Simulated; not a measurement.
# InAs/GaSb superlattices of n and n bilayers along [001]: modes against thickness

Aim: how do the zone-centre modes of InAs/GaSb superlattices of n and n bilayers along [001] change with n?

Program: an electronic-structure code. Level of theory: DFT LDA, scalar-relativistic, plane waves, PAW; PAW set soft_1. Results are calculated unless marked as measured.

The structure was built from a prototype and need not be the compound's stable phase.

## 1. The structure

Symmetry: Pmm2, No. 25, orthorhombic system. The conventional cell has a = 4.299 Å, b = 4.299 Å, c = 6.080 Å, α = 90.00°, β = 90.00°, γ = 90.00°. Nearest to In lie 2 Sb at 2.63 Å and 2 As at 2.63 Å. As has 2 Ga at 2.63 Å and 2 In at 2.63 Å nearest. Nearest to Ga lie 2 As at 2.63 Å and 2 Sb at 2.63 Å. Sb has 2 In at 2.63 Å and 2 Ga at 2.63 Å nearest. Farther neighbours are not listed.

## 2. First relaxation: n = 1

Cell and atoms are relaxed together, until forces and stress fall under their thresholds.

The cell for n = 1 and its atoms are relaxed.

Contents of input.yaml:

```yaml
crystal:
  lattice:
    - [4.29921, 0.0, 0.0]
    - [0.0, 4.29921, 0.0]
    - [0.0, 0.0, 6.08]
  atoms:
    - { symbol: In, position: [0.0, 0.0, 0.0] }
    - { symbol: As, position: [0.5, 0.0, 0.25] }
    - { symbol: Ga, position: [0.5, 0.5, 0.5] }
    - { symbol: Sb, position: [0.0, 0.5, 0.75] }
kpoints:
  mp_grid: { grid: [8, 8, 5], shift: [0.5, 0.5, 0.5] }
hamiltonian:
  xc: lda
  pseudopotentials: { kind: paw, paw: { folder: soft_1 }, xc_functional: pbe }
scf:
  occupations: { method: gaussian, width: 0.02 }
output:
  forces: true
  stress: true
  eigenvalues: true
relax:
  adjacent_minimum: "off"
  f_tol: 0.004
  max_steps: 80
  cell: { stress_tol: 0.04 }
```

The run is started by

```bash
$ dft run input.yaml --threads 8 --pin off --max-ram 16384MiB --backend cpu --events-out ev --progress --plain --runs-dir out
```

Numbers of over 12 decimals in the logs are rounded to 6 here.

The program printed:

```text
Engine: dft, aarch64-unknown-linux-gnu
Pseudopotentials: kind: paw
Pseudopotential: In, paw, valence charge 13, recommended cutoff 420 eV (normal), soft_1/In.paw
Pseudopotential: As, paw, valence charge 15, recommended cutoff 420 eV (normal), soft_1/As.paw
Pseudopotential: Ga, paw, valence charge 13, recommended cutoff 420 eV (normal), soft_1/Ga.paw
[...]
F+E_penalty+E_count = -20274.33145975 eV   max|allowed force component| = 3.528e-3 eV/Å   (the final SCF, on the basis selected at the relaxed cell)
  cell:  # Å, volume = 109.9689 Å³
    - [4.273103, 0.0, 0.0]
    - [0.0, 4.237547, 0.0]
    - [0.0, 0.0, 6.073122]
  atoms:
    - { symbol: In, position: [0.0, 0.0, 0.018147] }
    - { symbol: As, position: [0.5, 0.0, 0.267200] }
    - { symbol: Ga, position: [0.5, 0.5, 0.484267] }
    - { symbol: Sb, position: [0.0, 0.5, 0.730386] }
[key lines of the parts left out:]
SCF converged after 6 iterations
Free energy (F): -20274.331460 eV
Fermi energy:    7.892525 eV
P = ⅓ Tr σ = -0.0004 GPa (-0.004 kbar)
```

Run time: 41 s. Hardware: 8 threads of Arm Neoverse N1, shared host; peak memory 0.6 GiB; 4.7 min of CPU time.

Step by step:

| step | energy less that of the first step (eV) | largest force component (eV/Å) | pressure (GPa) | volume (Å³) |
| --- | --- | --- | --- | --- |
| 1 | 0.0000 | 1.3839 | -0.07 | 112.38 |
| 2 | -0.1298 | 0.9602 | -1.04 | 112.23 |
| 3 | -0.2345 | 0.4194 | 0.70 | 108.87 |
| 4 | -0.2527 | 0.0638 | -0.09 | 110.17 |
| 5 | -0.2538 | 0.0111 | -0.07 | 110.10 |
| 6 | -0.2539 | 0.0036 | 0.00 | 109.97 |
| 7* | -0.2536 | 0.0035 | 0.00 | 109.97 |

Relaxation steps marked * repeat the geometry before them on a plane-wave basis chosen anew for their cell, so energy and pressure can jump there.

The run keeps the 4 symmetry operations that it works with, so distortions that break them were not tested.

| conventional cell, symmetrised | before | after | change |
| --- | --- | --- | --- |
| a (Å) | 4.299 | 4.238 | -1.4 % |
| b (Å) | 4.299 | 4.273 | -0.6 % |
| c (Å) | 6.080 | 6.073 | -0.1 % |
| volume (Å³/atom) | 28.09 | 27.49 | -2.1 % |

The atoms that moved most (Å, as changes of fractional coordinates times the final cell):

| atom | dx | dy | dz | length |
| --- | --- | --- | --- | --- |
| Sb4 | 0.000 | 0.000 | -0.119 | 0.119 |
| In1 | 0.000 | 0.000 | 0.110 | 0.110 |
| As2 | 0.000 | 0.000 | 0.104 | 0.104 |
| Ga3 | 0.000 | 0.000 | -0.096 | 0.096 |

The relaxed structure:

```cif
data_structure
_symmetry_space_group_name_H-M 'P 1'
_symmetry_Int_Tables_number 1
_cell_length_a 4.2731
_cell_length_b 4.2375
_cell_length_c 6.0731
_cell_angle_alpha 90.000
_cell_angle_beta 90.000
_cell_angle_gamma 90.000
_cell_volume 109.97
loop_
_atom_site_label
_atom_site_type_symbol
_atom_site_fract_x
_atom_site_fract_y
_atom_site_fract_z
_atom_site_occupancy
In1 In 0.00000 0.00000 0.01815 1
As2 As 0.50000 0.00000 0.26720 1
Ga3 Ga 0.50000 0.50000 0.48427 1
Sb4 Sb 0.00000 0.50000 0.73039 1
```

Numbers from this step:

```yaml
pressure: -3.97e-4 GPa
gap_on_the_k_mesh: 0.4436 eV
volume_per_atom: 27.49 Å³
```

The relaxation ends at 27.49 Å³/atom.

The cell shrank by 2.1 % in volume. From the first step to the last the energy fell by 0.254 eV, across changes of basis, and the largest move was 0.12 Å (Sb4).

## 3. A member of the series: n = 1

The relaxation for n = 1 is finished with tight tolerances.

input.yaml, the sections that differ from step 2:

```yaml
crystal:
  lattice:
    - [4.2731028456, 0.0, 0.0]
    - [0.0, 4.2375466483, 0.0]
    - [0.0, 0.0, 6.0731219125]
  atoms:
    - { symbol: In, position: [0.0, 0.0, 0.0181465091] }
    - { symbol: As, position: [0.5, 0.0, 0.2672001358] }
    - { symbol: Ga, position: [0.5, 0.5, 0.4842672381] }
    - { symbol: Sb, position: [0.0, 0.5, 0.7303861169] }
scf:
  occupations: { method: fixed }
relax:
  adjacent_minimum: "off"
  f_tol: 0.001
  max_steps: 60
  cell: { stress_tol: 0.01 }
# kpoints, hamiltonian, output: as in step 2
```

The program printed:

```text
[...]
Crystal: 4 atoms, lattice volume = 109.969 Å³
Basis set: ecut = 420 eV, 2161 PW (Γ)
Bands: 34, of which v1, the nominal top of the filled ones, is band 28 counted from 1 (27 counted from 0)
Symmetry: 4 space group operations
[...]
k-points: 48 of 320 (time reversal used)
[...]
--- Relaxed structure (3 steps of the walk, 2 accepted, 1 SCFs on fresh bases) ---
[...]
cell:  # Å, volume = 109.9682 Å³
    - [4.273270, 0, 0]
    - [0, 4.237721, 0]
    - [0, 0, 6.072598]
  atoms:
    - { symbol: In, position: [0, 0, 0.018149] }
    - { symbol: As, position: [0.5, 0, 0.267243] }
    - { symbol: Ga, position: [0.5, 0.5, 0.484274] }
    - { symbol: Sb, position: [0, 0.5, 0.730334] }
[key lines of the parts left out:]
SCF converged after 8 iterations
Free energy (F): -20274.331461 eV
Fermi energy:    7.670520 eV
P = ⅓ Tr σ = -0.0006 GPa (-0.006 kbar)
```

The job ended after 24 s (8 threads; peak memory 0.58 GiB; 2.7 min of CPU time).

Little changed from the start: no atom moved by 0.005 Å and no cell edge by 0.1 %.

Numbers from this step:

| Quantity | Value |
| --- | --- |
| pressure | -6.43e-4 GPa |
| gap on the k-mesh | 0.4437 eV |

The largest force component left is 0.17 meV/Å.

## 4. Modes of this member: n = 1

The force constants come from the linear response of the density to a displacement.

The zone-centre modes follow for n = 1.

input.yaml, the sections that differ from step 3:

```yaml
crystal:
  lattice:
    - [4.2732702504, 0.0, 0.0]
    - [0.0, 4.2377209973, 0.0]
    - [0.0, 0.0, 6.0725984593]
  atoms:
    - { symbol: In, position: [0.0, 0.0, 0.0181486147] }
    - { symbol: As, position: [0.5, 0.0, 0.2672429197] }
    - { symbol: Ga, position: [0.5, 0.5, 0.4842742331] }
    - { symbol: Sb, position: [0.0, 0.5, 0.7303342323] }
output:
  eigenvalues: true
phonons:
  method: dfpt
# kpoints, hamiltonian, scf: as in step 3
# relax: removed
```

The program printed:

```text
zone centre: on kpoints.mp_grid the ground state, and the responses unless they are solved on pairs of k-points, stand on 48 of the mesh's 320 k-points, reduced under 4 symmetry operations, with k and −k counted as one. Each operation leaves every solved displacement unchanged or reverses it
[...]
Crystal: 4 atoms, lattice volume = 109.968 Å³
Basis set: ecut = 420 eV, 2161 PW (Γ), exchange–correlation on 60×60×90 points (8 copies of the dense FFT grid, shifted against one another)
Bands: 34, of which v1, the nominal top of the filled ones, is band 28 counted from 1 (27 counted from 0)
Symmetry: 4 space group operations
k-points: 48 of 320 (time reversal used)
[...]
SCF iter   1: F=—  HF=-20274.577525 eV  |F-HF|=—  |Δ(HF+E_count)|=         —  Δρ=3.02e-2  dr2=8.14e-1  ethr=3.10e-3  ⟨swp⟩=5.0  Hψ=6306  notcnv=0  defer=177
[...]
SCF iter  12: F=-20274.331462 eV  HF=-20274.331462 eV  |F-HF|=7.28e-12  |Δ(HF+E_count)|=  1.24e-10  Δρ=1.11e-7  dr2=2.53e-11  ethr=1.00e-12  ⟨swp⟩=12.4  Hψ=10705  notcnv=0
SCF 1 converged in 12 iterations: F = -20274.331462 eV  dr2 = 2.53e-11
[...]
DFPT response loops at Γ: preconditioner auto → Resta (q_TF=auto, 2.438 Å⁻¹)  ε∞=11.6 (no band partly filled); β = 1.00, the filter's whole step (`scf.mixing.beta` (0.50) is not read by the response loops at its default; to damp them type it under 1.00, their step now; it binds the ground state too); Broyden in place of MSR1
SCF converged after 12 iterations
Free energy (F): -20274.331462 eV
[...]
Internal energy: -20274.331462 eV  (E = F + TS)
E sigma→0 (E₀):  -20274.331462 eV
Fermi energy:    7.670520 eV
[...]
--- Band table (eV; the first three rows and the last of 48) ---
  k-point 0: bands = [... 24 lower, 5.0765, 6.3378, 7.4993, 7.6705, 8.4529, 9.2801, 9.7316, 10.9977, ... 2 higher]
  k-point 1: bands = [... 24 lower, 5.3461, 5.4499, 6.8441, 7.2436, 9.0244, 9.5834, 10.1397, 10.8951, ... 2 higher]
  k-point 2: bands = [... 24 lower, 5.4925, 5.8066, 6.3390, 6.7664, 9.2878, 9.6642, 10.4386, 11.1140, ... 2 higher]
  k-point 47: bands = [... 24 lower, 4.2283, 4.3201, 4.9341, 5.0526, 11.0274, 11.2106, 11.9891, 12.1435, ... 2 higher]
--- Phonons (Γ-DFPT): 12 representative perturbations + reference, on 48 of 320 k-points (Σ response iterations 37) ---
  k mesh reduced under 4 symmetry operations, with k and −k counted as one. Each operation leaves every solved displacement unchanged or reverses it
  ASR residual: 1.000e-4 → 0.000e0 eV/Å²; symmetrization residual: 2.498e-5 eV/Å²
  ASR residual per site (eV/Å²): 6.63e-5 8.25e-5 2.98e-5 1.00e-4
  Γ frequencies (cm⁻¹): 0.00 0.00 0.00 48.53 52.08 171.64 184.79 185.77 212.33 220.23 224.22 228.34
  non-analytic LO–TO correction: not included (Born effective charges unavailable; polar crystals: no LO–TO splitting at Γ)
```

Elapsed: 66 s, on 8 threads; peak memory 1 GiB; 7.1 min of CPU time.

Numbers from this step:

```
sum-rule residual before enforcement                            : 1.00e-4 eV/Å²
highest mode at the zone centre of this cell (no LO-TO term)    : 228.3 cm⁻¹
lowest mode at the zone centre of this cell, translations apart : 48.53 cm⁻¹
```

Without the LO-TO term. Patterns of degenerate modes are one choice out of their space. Modes at Γ, with each element's share of the kinetic energy:

| mode | frequency (cm⁻¹) | In % | As % | Ga % | Sb % |
| --- | --- | --- | --- | --- | --- |
| 1 | 0.0 | 30 | 20 | 18 | 32 |
| 2 | 0.0 | 30 | 20 | 18 | 32 |
| 3 | 0.0 | 30 | 20 | 18 | 32 |
| 4 | 48.5 | 22 | 28 | 34 | 16 |
| 5 | 52.1 | 37 | 14 | 19 | 30 |
| 6 | 171.6 | 22 | 20 | 0 | 58 |
| 7 | 184.8 | 44 | 24 | 30 | 3 |
| 8 | 185.8 | 47 | 1 | 0 | 52 |
| 9 | 212.3 | 23 | 47 | 16 | 14 |
| 10 | 220.2 | 1 | 52 | 47 | 0 |
| 11 | 224.2 | 10 | 19 | 47 | 24 |
| 12 | 228.3 | 4 | 36 | 52 | 8 |

Displacements in mode 4 (48.5 cm⁻¹), the largest set to 1:
```
In1  0.00 -0.62  0.00
As2  0.00  0.86  0.00
Ga3  0.00  1.00  0.00
Sb4  0.00 -0.52  0.00
```

Displacements in mode 8 (185.8 cm⁻¹), the largest set to 1:
```
In1  0.00 -0.98  0.00
As2  0.00 -0.20  0.00
Ga3  0.00  0.08  0.00
Sb4  0.00  1.00  0.00
```

Without the field, and with the three translations set apart, the lowest mode of the cell is real, 48.5 cm⁻¹, and the highest lies at 228.3 cm⁻¹.

## 5. First relaxation: n = 3

The cell for n = 3 and its atoms are relaxed.

System of this step: InGaSbAs. Symmetry: Pmm2, No. 25, orthorhombic system. The conventional cell has a = 4.299 Å, b = 4.299 Å, c = 18.240 Å, α = 90.00°, β = 90.00°, γ = 90.00°. Nearest to In lie 2 As at 2.63 Å and 2 Sb at 2.63 Å. Nearest to As lie 4 In at 2.63 Å. In has 4 As at 2.63 Å nearest. As has 2 Ga at 2.63 Å and 2 In at 2.63 Å nearest. Farther neighbours are not listed.

Contents of input.yaml:

```yaml
crystal:
  lattice:
    - [4.29921, 0.0, 0.0]
    - [0.0, 4.29921, 0.0]
    - [0.0, 0.0, 18.24]
  atoms:
    - { symbol: In, position: [0.0, 0.0, 0.0] }
    - { symbol: As, position: [0.5, 0.0, 0.083333] }
    - { symbol: In, position: [0.5, 0.5, 0.166667] }
    - { symbol: As, position: [0.0, 0.5, 0.25] }
    - { symbol: In, position: [0.0, 0.0, 0.333333] }
    - { symbol: As, position: [0.5, 0.0, 0.416667] }
    - { symbol: Ga, position: [0.5, 0.5, 0.5] }
    - { symbol: Sb, position: [0.0, 0.5, 0.583333] }
    - { symbol: Ga, position: [0.0, 0.0, 0.666667] }
    - { symbol: Sb, position: [0.5, 0.0, 0.75] }
    - { symbol: Ga, position: [0.5, 0.5, 0.833333] }
    - { symbol: Sb, position: [0.0, 0.5, 0.916667] }
kpoints:
  mp_grid: { grid: [8, 8, 2], shift: [0.5, 0.5, 0.5] }
hamiltonian:
  xc: lda
  pseudopotentials: { kind: paw, paw: { folder: soft_1 }, xc_functional: pbe }
scf:
  occupations: { method: gaussian, width: 0.02 }
output:
  forces: true
  stress: true
  eigenvalues: true
relax:
  adjacent_minimum: "off"
  f_tol: 0.004
  max_steps: 80
  cell: { stress_tol: 0.04 }
```

The program printed:

```text
[...]
Crystal: 12 atoms, lattice volume = 337.134 Å³
Basis set: ecut = 420 eV, 6525 PW (Γ)
Bands: 101, of which v1, the nominal top of the filled ones, is band 84 counted from 1 (83 counted from 0)
Symmetry: 4 space group operations
[...]
k-points: 16 of 128 (time reversal used)
[...]
- { symbol: As, position: [0.0, 0.5, 0.255537] }
    - { symbol: In, position: [0.0, 0.0, 0.338620] }
    - { symbol: As, position: [0.5, 0.0, 0.422204] }
    - { symbol: Ga, position: [0.5, 0.5, 0.493948] }
    - { symbol: Sb, position: [0.0, 0.5, 0.577277] }
    - { symbol: Ga, position: [0.0, 0.0, 0.660717] }
    - { symbol: Sb, position: [0.5, 0.0, 0.744178] }
    - { symbol: Ga, position: [0.5, 0.5, 0.827985] }
    - { symbol: Sb, position: [0.0, 0.5, 0.910686] }
[key lines of the parts left out:]
SCF converged after 7 iterations
Free energy (F): -60823.191353 eV
Fermi energy:    8.080306 eV
P = ⅓ Tr σ = -0.0004 GPa (-0.004 kbar)
```

Wall time 2.3 min (8 threads); peak memory 1.6 GiB.

Step by step:

| step | energy less that of the first step (eV) | largest force component (eV/Å) | pressure (GPa) | volume (Å³) |
| --- | --- | --- | --- | --- |
| 1 | 0.0000 | 1.3264 | -0.79 | 337.13 |
| 2 | -0.1785 | 1.0210 | -0.10 | 330.96 |
| 3 | -0.2754 | 0.1098 | -0.11 | 330.75 |
| 4 | -0.2795 | 0.0161 | 0.01 | 330.08 |
| 5 | -0.2798 | 0.0093 | 0.01 | 330.07 |
| 6 | -0.2798 | 0.0045 | 0.00 | 330.12 |
| 7 | -0.2798 | 0.0003 | 0.00 | 330.12 |
| 8* | -0.2789 | 0.0003 | 0.00 | 330.12 |

Relaxation steps marked * repeat the geometry before them on a plane-wave basis chosen anew for their cell, so energy and pressure can jump there.

Forces are held to the 4 operations that the run works with; a distortion that breaks them can't arise in this run.

| conventional cell, symmetrised | before | after | change |
| --- | --- | --- | --- |
| a (Å) | 4.299 | 4.260 | -0.9 % |
| b (Å) | 4.299 | 4.269 | -0.7 % |
| c (Å) | 18.240 | 18.155 | -0.5 % |
| volume (Å³/atom) | 28.09 | 27.51 | -2.1 % |

The atoms that moved most (Å, as changes of fractional coordinates times the final cell):

| atom | dx | dy | dz | length |
| --- | --- | --- | --- | --- |
| In1 | 0.000 | 0.000 | 0.121 | 0.121 |
| In3 | 0.000 | 0.000 | 0.111 | 0.111 |
| As2 | 0.000 | 0.000 | 0.110 | 0.110 |
| Sb8 | 0.000 | 0.000 | -0.110 | 0.110 |
| Ga7 | 0.000 | 0.000 | -0.110 | 0.110 |
| Sb12 | 0.000 | 0.000 | -0.109 | 0.109 |
| Ga9 | 0.000 | 0.000 | -0.108 | 0.108 |
| Sb10 | 0.000 | 0.000 | -0.106 | 0.106 |

The relaxed structure:

```cif
data_structure
_symmetry_space_group_name_H-M 'P 1'
_symmetry_Int_Tables_number 1
_cell_length_a 4.2685
_cell_length_b 4.2599
_cell_length_c 18.1549
_cell_angle_alpha 90.000
_cell_angle_beta 90.000
_cell_angle_gamma 90.000
_cell_volume 330.12
loop_
_atom_site_label
_atom_site_type_symbol
_atom_site_fract_x
_atom_site_fract_y
_atom_site_fract_z
_atom_site_occupancy
In1 In 0.00000 0.00000 0.00664 1
As2 As 0.50000 0.00000 0.08942 1
In3 In 0.50000 0.50000 0.17279 1
As4 As 0.00000 0.50000 0.25554 1
In5 In 0.00000 0.00000 0.33862 1
As6 As 0.50000 0.00000 0.42220 1
Ga7 Ga 0.50000 0.50000 0.49395 1
Sb8 Sb 0.00000 0.50000 0.57728 1
Ga9 Ga 0.00000 0.00000 0.66072 1
Sb10 Sb 0.50000 0.00000 0.74418 1
Ga11 Ga 0.50000 0.50000 0.82799 1
Sb12 Sb 0.00000 0.50000 0.91069 1
```

Numbers from this step:

```yaml
pressure: -3.81e-4 GPa
gap_on_the_k_mesh: 0.7678 eV
volume_per_atom: 27.51 Å³
```

The relaxation ends at 27.51 Å³/atom.

[end of part 1 of 2]

[Logs are printed without paths, hosts, clocks, repeated set-up lines and the standing remarks that a program may print on its own settings, such as how far it seeks lower states.]

[Hosts, paths, dates, database ids (printed as entryN), source tags and the programs' standing remarks are cut or masked in the printed files.]
